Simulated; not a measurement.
Computed results, one entry a study.

```xyz
5
Lattice="-1.970 1.970 5.537 1.970 -1.970 5.537 1.970 1.970 -5.537" Properties=species:S:1:pos:R:3 pbc="T T T" subject="A hypothetical structure for LuZn2Si2" method="DFT, PBE, plane-wave PAW, files of the set soft_1, scalar-relativistic, no spin, cell and ions relaxed at zero pressure; PAW set soft_1 (and 1 further level or step)" program="unnamed code" settings_of_one_run="cutoff 420 eV, 9×9×9 k-mesh, Fermi-Dirac occupations, smearing width 0.05 eV, PAW set soft 1" cost="2 runs, 42 s in all on 4 threads of Intel Xeon Platinum 8488C (Sapphire Rapids), shared host (the runs of this entry)" notes="Bands cross the Fermi level, so it is a metal or semimetal at this level. The electron count is odd, which forces that without spin polarisation or a larger cell. Spin-orbit coupling is left out, which can matter for elements this heavy." space_group_relaxed="I4/mmm" conventional_cell="a = 3.940, b = 3.940, c = 11.075 Å; α = 90.0°, β = 90.0°, γ = 90.0°" volume_per_atom="17.19 Å³ (guess 16.09)"
Lu    0.000    0.000    0.000
Zn    1.970    0.000    2.769
Zn    0.000    1.970    2.769
Si    0.000    0.000    6.712
Si    0.000    0.000    4.363
```

[Logs are printed without paths, hosts, clocks, repeated set-up lines and the standing remarks that a program may print on its own settings, such as how far it seeks lower states.]

[Hosts, paths, dates, database ids (printed as entryN), source tags and the programs' standing remarks are cut or masked in the printed files.]
